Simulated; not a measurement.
# Simulated STM of Rh(110)-(2x1)-N added row

Aim: Tersoff-Hamann images and vacuum spectra of Rh(110)-(2x1)-N added row.

Program: an electronic-structure code. Level of theory: plane-wave DFT, PBEsol, built-in PAW, in the first sound run; inputs show where later runs differ. Results are calculated unless marked as measured.

## 1. The starting structure

The cell holds 10 atoms: 9 Rh and 1 N. Its edges and angles: a = 3.800 Å, b = 5.374 Å, c = 22.474 Å, α = 90.0°, β = 90.0°, γ = 90.0°. Vacuum lies along c.

## 2. Relaxing the slab

The structure is relaxed first, because levels and dipoles at a surface follow the positions of the outer atoms.

Contents of input.yaml:

```yaml
crystal:
  lattice:
    - [3.8, 0.0, 0.0]
    - [0.0, 5.374011537, 0.0]
    - [0.0, 0.0, 22.474011537]
  atoms:
    - { symbol: Rh, position: [0.0, 0.0, 0.3782146319] }
    - { symbol: Rh, position: [0.0, 0.5, 0.3782146319] }
    - { symbol: Rh, position: [0.5, 0.25, 0.43799492] }
    - { symbol: Rh, position: [0.5, 0.75, 0.43799492] }
    - { symbol: Rh, position: [0.0, 0.0, 0.497775208] }
    - { symbol: Rh, position: [0.0, 0.5, 0.497775208] }
    - { symbol: Rh, position: [0.5, 0.25, 0.5575554961] }
    - { symbol: Rh, position: [0.5, 0.75, 0.5575554961] }
    - { symbol: Rh, position: [0.0, 0.0, 0.6173357842] }
    - { symbol: "N", position: [0.5, 0.0, 0.6217853681] }
kpoints:
  mp_grid: { grid: [7, 5, 1] }
hamiltonian:
  xc: pbesol
scf:
  occupations: { method: fermi_dirac, width: 0.1 }
  convergence: { dr2_threshold: 1.0e-08 }
efield:
  axis: 3
  dipole_correction: true
  ramp_position: 0.97
  ramp_width: 0.06
relax:
  f_tol: 0.015
  max_steps: 90
  constraints: [{ sites: [0, 1, 2, 3] }]
output:
  write_potential: true
  write_density: true
  volumetric_format: npy
```

The run is started by

```bash
$ dft run input.yaml --threads 4 --pin off --max-ram 6144MiB --backend cpu --events-out ev --progress --plain --runs-dir out
```

Numbers of over 12 decimals in the logs are rounded to 6 here.

What it wrote:

```text
Engine: dft, aarch64-unknown-linux-gnu
Pseudopotentials: kind: paw
Pseudopotential: Rh, paw, valence charge 17, recommended cutoff 420 eV (normal), Rh.paw
Pseudopotential: N, paw, valence charge 5, recommended cutoff 420 eV (normal), N.paw
Functional definition: PBEsol
  exchange = pbesol_x
  correlation = pbesol_c
Crystal: 10 atoms, lattice volume = 458.947 Å³
Basis set: ecut = 420 eV, 8919 PW (Γ), exchange–correlation on 54×72×320 points (8 copies of the dense FFT grid, shifted against one another)
Bands: 95, of which v1, the nominal top of the filled ones, is band 79 counted from 1 (78 counted from 0)
Symmetry: 4 space group operations
Space group: Pmm2 (ITA 25), of the structure as read, at distance tolerance 7.7e-5 Å
k-points: 12 of 35
Non-local potential: Rh, projectors of the file, l = 0: 3, l = 1: 2, l = 2: 2, l = 3: 1
Non-local potential: N, projectors of the file, l = 0: 2, l = 1: 2, l = 2: 1
PAW form: soft (Blöchl's): semilocal exchange-correlation on the pseudo side does not see the compensation charge
PAW frozen core: Rh, regenerated for the run's functional, and the local potential with it (the file was generated under x = pbe(κ = 0.804, μ = 0.219515), c = pbe(β = 0.066725))
PAW frozen core: N, regenerated for the run's functional, and the local potential with it (the file was generated under x = pbe(κ = 0.804, μ = 0.219515), c = pbe(β = 0.066725))
PAW one-centre angular grid: Rh, 590 points (default); XC on 64 Gauss nodes
PAW one-centre angular grid: N, 110 points (default); XC on 64 Gauss nodes
Initial density: superposition of atomic densities (neutral atoms: chi_scale 0, normalization atom), corrected by the library's trained network
Initial wavefunctions: pseudopotential atomic-orbital guess
Functional: x = pbesol(κ = 0.804, μ = 0.123457), c = pbesol(β = 0.046)
SCF iter   1: F=—  HF=-57420.599840 eV  |F-HF|=—  |Δ(HF+E_count)|=         —  Δρ=1.13e-2  dr2=2.13e0  ethr=1.77e-3  p=-0.029 e·Å  D=-1.13e-2 V/Å  ΔV_dip=0.25 eV  dr2_dipole=5.19e-1  V_vac-E_F(+/−)=4.65/4.40 eV  ⟨swp⟩=7.8  Hψ=4928  notcnv=0  defer=6
efield: sawtooth ramp at fractional position 0.9700 (set: `efield.ramp_position`, or a place that a band, a saddle search or an elastic batch's reference lends), width 0.0600; the density the first Hamiltonian is built on has a dipole p = -0.029 e·Å; the dipole correction subtracts the counter field D = -1.13e-2 V/Å, which shifts the + side's vacuum level by +0.25 eV against the − side's; the planar-averaged density in the ramp window peaks in size at 1.8e-5 e/Å³
preconditioner: auto → LDOS  [metal: Δε(μ)=0.020 eV  Ē_g=5.487 eV  σ=0.100 eV  W_gap=0.05  n_scr=96 (ndim 8)  ℏωp=16.1 eV  f_vac=0.641  D(μ)=16.06/eV (n_scr^D=132)  β→1.0]
SCF iter   2: F=—  HF=-57420.548825 eV  |F-HF|=—  |Δ(HF+E_count)|=   5.10e-2  Δρ=6.39e-3  dr2=1.67e-1  ethr=1.35e-3  p=-0.026 e·Å  D=-1.04e-2 V/Å  ΔV_dip=0.23 eV  dr2_dipole=2.79e-3  V_vac-E_F(+/−)=4.93/4.70 eV  ⟨swp⟩=3.2  Hψ=1905  notcnv=0  defer=20
SCF iter   3: F=—  HF=-57420.525339 eV  |F-HF|=—  |Δ(HF+E_count)|=   2.35e-2  Δρ=2.46e-3  dr2=4.01e-2  ethr=1.05e-4  p=-0.022 e·Å  D=-8.78e-3 V/Å  ΔV_dip=0.20 eV  dr2_dipole=3.18e-3  V_vac-E_F(+/−)=4.89/4.69 eV  ⟨swp⟩=3.1  Hψ=2701  notcnv=0  defer=20
SCF iter   4: F=—  HF=-57420.519993 eV  |F-HF|=—  |Δ(HF+E_count)|=   5.35e-3  Δρ=6.37e-4  dr2=5.03e-3  ethr=2.54e-5  p=-0.023 e·Å  D=-9.03e-3 V/Å  ΔV_dip=0.20 eV  dr2_dipole=3.70e-4  V_vac-E_F(+/−)=4.91/4.71 eV  ⟨swp⟩=2.0  Hψ=1535  notcnv=0  defer=20
SCF iter   5: F=—  HF=-57420.520267 eV  |F-HF|=—  |Δ(HF+E_count)|=   2.74e-4  Δρ=2.32e-4  dr2=5.18e-4  ethr=3.19e-6  p=-0.023 e·Å  D=-8.94e-3 V/Å  ΔV_dip=0.20 eV  dr2_dipole=7.11e-6  V_vac-E_F(+/−)=4.93/4.72 eV  ⟨swp⟩=2.2  Hψ=1666  notcnv=0  defer=20
SCF iter   6: F=—  HF=-57420.520420 eV  |F-HF|=—  |Δ(HF+E_count)|=   1.53e-4  Δρ=6.26e-5  dr2=5.48e-5  ethr=3.28e-7  p=-0.023 e·Å  D=-8.88e-3 V/Å  ΔV_dip=0.20 eV  dr2_dipole=2.77e-6  V_vac-E_F(+/−)=4.93/4.73 eV  ⟨swp⟩=1.8  Hψ=1260  notcnv=0  defer=20
SCF iter   7: F=—  HF=-57420.520242 eV  |F-HF|=—  |Δ(HF+E_count)|=   1.77e-4  Δρ=2.41e-5  dr2=4.73e-6  ethr=3.47e-8  p=-0.022 e·Å  D=-8.84e-3 V/Å  ΔV_dip=0.20 eV  dr2_dipole=4.70e-8  V_vac-E_F(+/−)=4.93/4.73 eV  ⟨swp⟩=2.0  Hψ=1566  notcnv=0  defer=20
SCF iter   8: F=—  HF=-57420.519738 eV  |F-HF|=—  |Δ(HF+E_count)|=   5.04e-4  Δρ=7.17e-6  dr2=5.18e-7  ethr=3.00e-9  p=-0.022 e·Å  D=-8.82e-3 V/Å  ΔV_dip=0.20 eV  dr2_dipole=2.70e-8  V_vac-E_F(+/−)=4.93/4.73 eV  ⟨swp⟩=2.2  Hψ=1544  notcnv=0  defer=20
SCF iter   9: F=—  HF=-57420.519739 eV  |F-HF|=—  |Δ(HF+E_count)|=   9.58e-7  Δρ=3.27e-6  dr2=6.45e-8  ethr=3.28e-10  p=-0.022 e·Å  D=-8.80e-3 V/Å  ΔV_dip=0.20 eV  dr2_dipole=7.64e-9  V_vac-E_F(+/−)=4.93/4.73 eV  ⟨swp⟩=2.3  Hψ=1765  notcnv=0  defer=20
SCF iter  10: F=-57420.519740 eV  HF=-57420.519740 eV  |F-HF|=5.01e-8  |Δ(HF+E_count)|=   1.22e-7  Δρ=8.94e-7  dr2=6.49e-9  ethr=6.33e-12  p=-0.022 e·Å  D=-8.80e-3 V/Å  ΔV_dip=0.20 eV  dr2_dipole=6.93e-13  V_vac-E_F(+/−)=4.93/4.73 eV  ⟨swp⟩=10.2  Hψ=8406  notcnv=0
SCF 1 converged in 10 iterations: F = -57420.519740 eV  dr2 = 6.49e-9
  greatest PAW one-centre occupation: 1.000 electrons in one spin orbital (limit 2), on the Rh atom at site 4 (counted from 0), in its partial waves of l = 0
relax step   1: F+E_penalty+E_count = -57420.51973957 eV  Δ(F+E_penalty+E_count) = +0.000e0 eV  max|allowed force component| = 1.411e0 eV/Å  Δτ_max = 0.0000 Å  (10 SCF iters, accepted)
Initial density: handed on by an earlier stage of this run
Initial wavefunctions: those handed on with the density
iter 1 solved again at ethr=7.88e-4 eV; its pass at ethr=3.10e-3 eV (dr2=1.25e0 eV) is discarded
SCF iter   1: F=—  HF=-57420.795965 eV  |F-HF|=—  |Δ(HF+E_count)|=         —  Δρ=1.64e-2  dr2=1.24e0  ethr=7.88e-4  p=-0.022 e·Å  D=-8.80e-3 V/Å  ΔV_dip=0.20 eV  dr2_dipole=2.02e-1  V_vac-E_F(+/−)=4.91/4.71 eV  ⟨swp⟩=1.8  Hψ=4383  notcnv=0  defer=12
efield: sawtooth ramp at fractional position 0.9700 (set: `efield.ramp_position`, or a place that a band, a saddle search or an elastic batch's reference lends), width 0.0600; the density the first Hamiltonian is built on has a dipole p = -0.022 e·Å; the dipole correction subtracts the counter field D = -8.80e-3 V/Å, which shifts the + side's vacuum level by +0.20 eV against the − side's; the planar-averaged density in the ramp window peaks in size at 4.6e-6 e/Å³
preconditioner: auto → LDOS  [metal: Δε(μ)=0.025 eV  Ē_g=5.641 eV  σ=0.100 eV  W_gap=0.06  n_scr=96 (ndim 8)  ℏωp=16.1 eV  f_vac=0.646  D(μ)=15.32/eV (n_scr^D=118)  β→1.0]
[...]
SCF iter   6: F=—  HF=-57420.693976 eV  |F-HF|=—  |Δ(HF+E_count)|=   1.36e-4  Δρ=1.98e-5  dr2=3.23e-6  ethr=1.78e-8  p=-0.033 e·Å  D=-1.29e-2 V/Å  ΔV_dip=0.29 eV  dr2_dipole=7.60e-8  V_vac-E_F(+/−)=4.99/4.70 eV  ⟨swp⟩=2.0  Hψ=1583  notcnv=0  defer=21
SCF iter   7: F=—  HF=-57420.693469 eV  |F-HF|=—  |Δ(HF+E_count)|=   5.07e-4  Δρ=6.61e-6  dr2=2.66e-7  ethr=2.05e-9  p=-0.033 e·Å  D=-1.28e-2 V/Å  ΔV_dip=0.29 eV  dr2_dipole=1.58e-10  V_vac-E_F(+/−)=4.99/4.70 eV  ⟨swp⟩=1.8  Hψ=1399  notcnv=0  defer=21
SCF iter   8: F=—  HF=-57420.693470 eV  |F-HF|=—  |Δ(HF+E_count)|=   5.02e-7  Δρ=1.91e-6  dr2=1.47e-8  ethr=1.69e-10  p=-0.033 e·Å  D=-1.28e-2 V/Å  ΔV_dip=0.29 eV  dr2_dipole=1.83e-10  V_vac-E_F(+/−)=4.99/4.70 eV  ⟨swp⟩=2.1  Hψ=1669  notcnv=0  defer=21
SCF iter   9: F=-57420.693470 eV  HF=-57420.693470 eV  |F-HF|=2.04e-8  |Δ(HF+E_count)|=   1.07e-7  Δρ=5.02e-7  dr2=1.63e-9  ethr=6.33e-12  p=-0.033 e·Å  D=-1.28e-2 V/Å  ΔV_dip=0.29 eV  dr2_dipole=4.09e-11  V_vac-E_F(+/−)=4.99/4.70 eV  ⟨swp⟩=10.0  Hψ=8251  notcnv=0
SCF 3 converged in 9 iterations: F = -57420.693470 eV  dr2 = 1.63e-9
relax step   3: F+E_penalty+E_count = -57420.69346998 eV  Δ(F+E_penalty+E_count) = -1.972e-2 eV  max|allowed force component| = 1.090e-1 eV/Å  Δτ_max = 0.0404 Å  (9 SCF iters, accepted)
[...]
relax step   4: F+E_penalty+E_count = -57420.69412670 eV  Δ(F+E_penalty+E_count) = -6.567e-4 eV  max|allowed force component| = 5.610e-2 eV/Å  Δτ_max = 0.0137 Å  (8 SCF iters, accepted)
SCF iter   1: F=—  HF=-57420.695004 eV  |F-HF|=—  |Δ(HF+E_count)|=         —  Δρ=3.17e-4  dr2=3.03e-4  ethr=1.52e-6  p=-0.031 e·Å  D=-1.21e-2 V/Å  ΔV_dip=0.27 eV  dr2_dipole=4.21e-5  V_vac-E_F(+/−)=4.97/4.70 eV  ⟨swp⟩=2.8  Hψ=2040  notcnv=0  defer=21
efield: sawtooth ramp at fractional position 0.9700 (set: `efield.ramp_position`, or a place that a band, a saddle search or an elastic batch's reference lends), width 0.0600; the density the first Hamiltonian is built on has a dipole p = -0.031 e·Å; the dipole correction subtracts the counter field D = -1.21e-2 V/Å, which shifts the + side's vacuum level by +0.27 eV against the − side's; the planar-averaged density in the ramp window peaks in size at 3.0e-6 e/Å³
preconditioner: auto → LDOS  [metal: Δε(μ)=0.019 eV  Ē_g=5.603 eV  σ=0.100 eV  W_gap=0.05  n_scr=96 (ndim 8)  ℏωp=16.1 eV  f_vac=0.644  D(μ)=15.59/eV (n_scr^D=126)  β→1.0]
SCF iter   2: F=—  HF=-57420.694981 eV  |F-HF|=—  |Δ(HF+E_count)|=   2.22e-5  Δρ=2.07e-4  dr2=1.88e-4  ethr=1.92e-7  p=-0.031 e·Å  D=-1.24e-2 V/Å  ΔV_dip=0.28 eV  dr2_dipole=4.98e-6  V_vac-E_F(+/−)=4.98/4.70 eV  ⟨swp⟩=3.0  Hψ=2276  notcnv=0  defer=21
SCF iter   3: F=—  HF=-57420.694956 eV  |F-HF|=—  |Δ(HF+E_count)|=   2.53e-5  Δρ=4.30e-5  dr2=9.85e-6  ethr=1.19e-7  p=-0.031 e·Å  D=-1.23e-2 V/Å  ΔV_dip=0.28 eV  dr2_dipole=7.32e-9  V_vac-E_F(+/−)=4.98/4.70 eV  ⟨swp⟩=2.1  Hψ=1684  notcnv=0  defer=21
SCF iter   4: F=—  HF=-57420.694289 eV  |F-HF|=—  |Δ(HF+E_count)|=   6.67e-4  Δρ=1.04e-5  dr2=6.69e-7  ethr=6.24e-9  p=-0.031 e·Å  D=-1.23e-2 V/Å  ΔV_dip=0.28 eV  dr2_dipole=7.00e-10  V_vac-E_F(+/−)=4.98/4.70 eV  ⟨swp⟩=3.0  Hψ=2197  notcnv=0  defer=21
SCF iter   5: F=—  HF=-57420.694290 eV  |F-HF|=—  |Δ(HF+E_count)|=   1.98e-7  Δρ=2.86e-6  dr2=3.41e-8  ethr=4.24e-10  p=-0.031 e·Å  D=-1.23e-2 V/Å  ΔV_dip=0.28 eV  dr2_dipole=8.72e-10  V_vac-E_F(+/−)=4.98/4.70 eV  ⟨swp⟩=2.0  Hψ=1647  notcnv=0  defer=21
SCF iter   6: F=-57420.694290 eV  HF=-57420.694290 eV  |F-HF|=4.38e-8  |Δ(HF+E_count)|=   1.54e-7  Δρ=9.88e-7  dr2=5.95e-9  ethr=6.33e-12  p=-0.031 e·Å  D=-1.23e-2 V/Å  ΔV_dip=0.28 eV  dr2_dipole=8.54e-11  V_vac-E_F(+/−)=4.98/4.70 eV  ⟨swp⟩=10.2  Hψ=8648  notcnv=0
SCF 5 converged in 6 iterations: F = -57420.694290 eV  dr2 = 5.95e-9
relax step   5: F+E_penalty+E_count = -57420.69428971 eV  Δ(F+E_penalty+E_count) = -1.630e-4 eV  max|allowed force component| = 9.776e-3 eV/Å  Δτ_max = 0.0053 Å  (6 SCF iters, accepted)
NSCF: frozen V_eff on 12 k-points
the band table was solved once a step of the walk had ended and its energy, with any forces and stress, was formed, with the checks that follow a solve (6064 applications of the Hamiltonian). They found nothing against the state; the energy, forces and stress were not computed again (output.eigenvalues in the input reference)
WARN: The input density's exchange-correlation potential varies sharply where the density is thin. Do not read a vacuum level from v_tot or v_xc, or from such a field of the output density. On a cell that repeats whose density bears no net charge and no dipole along the vacuum's axis use v_es (v_loc + v_h of the components); under efield.dipole_correction with no amplitude use v_es + v_field, which holds any external [...]
SCF converged after 6 iterations
Free energy (F): -57420.694290 eV
Harris-Foulkes:  -57420.694290 eV  (|F-HF|=4.38e-8)
Internal energy: -57420.182181 eV  (E = F + TS)
E sigma→0 (E₀):  -57420.438236 eV
Entropy (-TS):   -0.512108 eV (-51.211 meV/atom)
Fermi energy:    2.671631 eV
Dipole field:    D = -0.012332 V/Å  (p = -0.031277 e·Å, saw-weighted, corrected)
Work function:   Φ+ = 4.9787 eV   Φ− = 4.7016 eV
Levels:          The Fermi level and band energies are counted from a zero that moves with the ramp; work functions are not
--- Per-component energies (eV) ---
  E_band       = -3780.208799
  E_kinetic    = 5281.669751
  E_local      = -231395.880504  (includes V_loc(G=0)·N_el)
  E_nonlocal   = 3265.212658
  E_hartree    = 112051.531831
  E_xc         = -2034.223536
  E_vxc        = -2563.102586  (∫ρ·V_xc dr)
  E_paw        = -31841.157286  (= ΣΔE_a)
  E_vpaw       = -2470.602671  (= ΣTr[D̂ρ^β])
  E_aug_tail   = 0.007368  (compensation charges beyond the density's cutoff)
  E_efield     = 0.000193  (sawtooth field / dipole correction)
  E_vefield    = -0.576818  (∫n·V_field dr)
  E_ewald      = 87250.143449
  E_core_change = 2.513896  (= ΣΔE_core)
  E_smearing   = -0.512108  (= −TS)
  E_closure    = 0.000000  (closes the sum)
  Σ components = -57420.694290   (vs F -57420.694290, Δ=0.00e0)
--- Forces (eV/Å), atoms counted from 1 ---
  atom   1  Rh     0.00000000     0.00000000     0.73825434
  atom   2  Rh     0.00000000     0.00000000     1.14889088
  atom   3  Rh     0.00000000     0.07532920    -0.93598301
  atom   4  Rh     0.00000000    -0.07532920    -0.93598301
  atom   5  Rh     0.00000000     0.00000000    -0.00361914
  atom   6  Rh     0.00000000     0.00000000     0.00033256
  atom   7  Rh     0.00000000    -0.00866412    -0.00006558
  atom   8  Rh     0.00000000     0.00866412    -0.00006558
  atom   9  Rh     0.00000000     0.00000000    -0.00977633
  atom  10  N      0.00000000     0.00000000    -0.00200725
  max |Σ_I F_I| component: 2.21e-5 eV/Å
--- Band table (eV; the first three rows and the last of 12) ---
  k-point 0: bands = [... 75 lower, 2.2638, 2.7253, 2.7474, 2.7534, 2.9271, 2.9745, 3.0202, 3.4562, ... 12 higher]
  k-point 1: bands = [... 75 lower, 2.3798, 2.5686, 2.5992, 2.6946, 2.8059, 2.9578, 3.0756, 3.2584, ... 12 higher]
  k-point 2: bands = [... 75 lower, 2.1611, 2.1712, 2.3269, 2.3960, 2.6212, 2.6284, 2.6882, 2.9321, ... 12 higher]
  k-point 11: bands = [... 75 lower, 2.0231, 2.1013, 2.3107, 2.4384, 2.4550, 2.5888, 2.7888, 3.0952, ... 12 higher]
--- Relaxed structure (5 steps of the walk, 5 accepted, 0 SCFs on fresh bases) ---
  F+E_penalty+E_count = -57420.69428971 eV   max|allowed force component| = 9.776e-3 eV/Å
  atoms:
    - { symbol: Rh, position: [0.0, 0.0, 0.378215] }
    - { symbol: Rh, position: [0.0, 0.500000, 0.378215] }
    - { symbol: Rh, position: [0.500000, 0.250000, 0.437995] }
    - { symbol: Rh, position: [0.500000, 0.750000, 0.437995] }
    - { symbol: Rh, position: [0.0, 0.0, 0.491759] }
    - { symbol: Rh, position: [0.0, 0.500000, 0.496801] }
    - { symbol: Rh, position: [0.500000, 0.259827, 0.555517] }
    - { symbol: Rh, position: [0.500000, 0.740173, 0.555517] }
    - { symbol: Rh, position: [0.0, 0.0, 0.611220] }
    - { symbol: N, position: [0.500000, 0.0, 0.616472] }
```

Elapsed: 72 s, on 4 threads of Arm Neoverse V1, shared host; peak memory 1.3 GiB.

Relaxation path:

| step | energy less that of the first step (eV) | largest force component (eV/Å) |
| --- | --- | --- |
| 1 | 0.0000 | 1.4110 |
| 2 | -0.1540 | 0.4266 |
| 3 | -0.1737 | 0.1090 |
| 4 | -0.1744 | 0.0561 |
| 5 | -0.1745 | 0.0098 |

The run keeps the 4 symmetry operations that it works with, so distortions that break them were not tested.

The atoms that moved most (Å):

| atom | dx | dy | dz | length |
| --- | --- | --- | --- | --- |
| Rh9 | 0.000 | 0.000 | -0.137 | 0.137 |
| Rh5 | 0.000 | 0.000 | -0.135 | 0.135 |
| N10 | 0.000 | 0.000 | -0.119 | 0.119 |
| Rh8 | 0.000 | -0.053 | -0.046 | 0.070 |
| Rh7 | 0.000 | 0.053 | -0.046 | 0.070 |
| Rh6 | 0.000 | 0.000 | -0.022 | 0.022 |

The relaxed structure:

```cif
data_structure
_symmetry_space_group_name_H-M 'P 1'
_symmetry_Int_Tables_number 1
_cell_length_a 3.8000
_cell_length_b 5.3740
_cell_length_c 22.4740
_cell_angle_alpha 90.000
_cell_angle_beta 90.000
_cell_angle_gamma 90.000
_cell_volume 458.95
loop_
_atom_site_label
_atom_site_type_symbol
_atom_site_fract_x
_atom_site_fract_y
_atom_site_fract_z
_atom_site_occupancy
Rh1 Rh 0.00000 0.00000 0.37821 1
Rh2 Rh 0.00000 0.50000 0.37821 1
Rh3 Rh 0.50000 0.25000 0.43799 1
Rh4 Rh 0.50000 0.75000 0.43799 1
Rh5 Rh 0.00000 0.00000 0.49176 1
Rh6 Rh 0.00000 0.50000 0.49680 1
Rh7 Rh 0.50000 0.25983 0.55552 1
Rh8 Rh 0.50000 0.74017 0.55552 1
Rh9 Rh 0.00000 0.00000 0.61122 1
N10 N 0.50000 0.00000 0.61647 1
```

Numbers from this step:

* energy at zero smearing: -57420.4382 eV
* work function, upper face: 4.979 eV
* work function, lower face: 4.702 eV
* dipole along the normal: -0.03128 e·Å
* step between the vacuum levels: 0.2771 eV

The relaxation took 5 steps and lowered the energy by 0.17 eV; the largest force on the free atoms ends at 0.0098 eV/Å.

The work function of the upper face is 4.98 eV.

[end of part 1 of 3]

[Logs are printed without paths, hosts, clocks, repeated set-up lines and the standing remarks that a program may print on its own settings, such as how far it seeks lower states.]

[Hosts, paths, dates, database ids (printed as entryN), source tags and the programs' standing remarks are cut or masked in the printed files.]
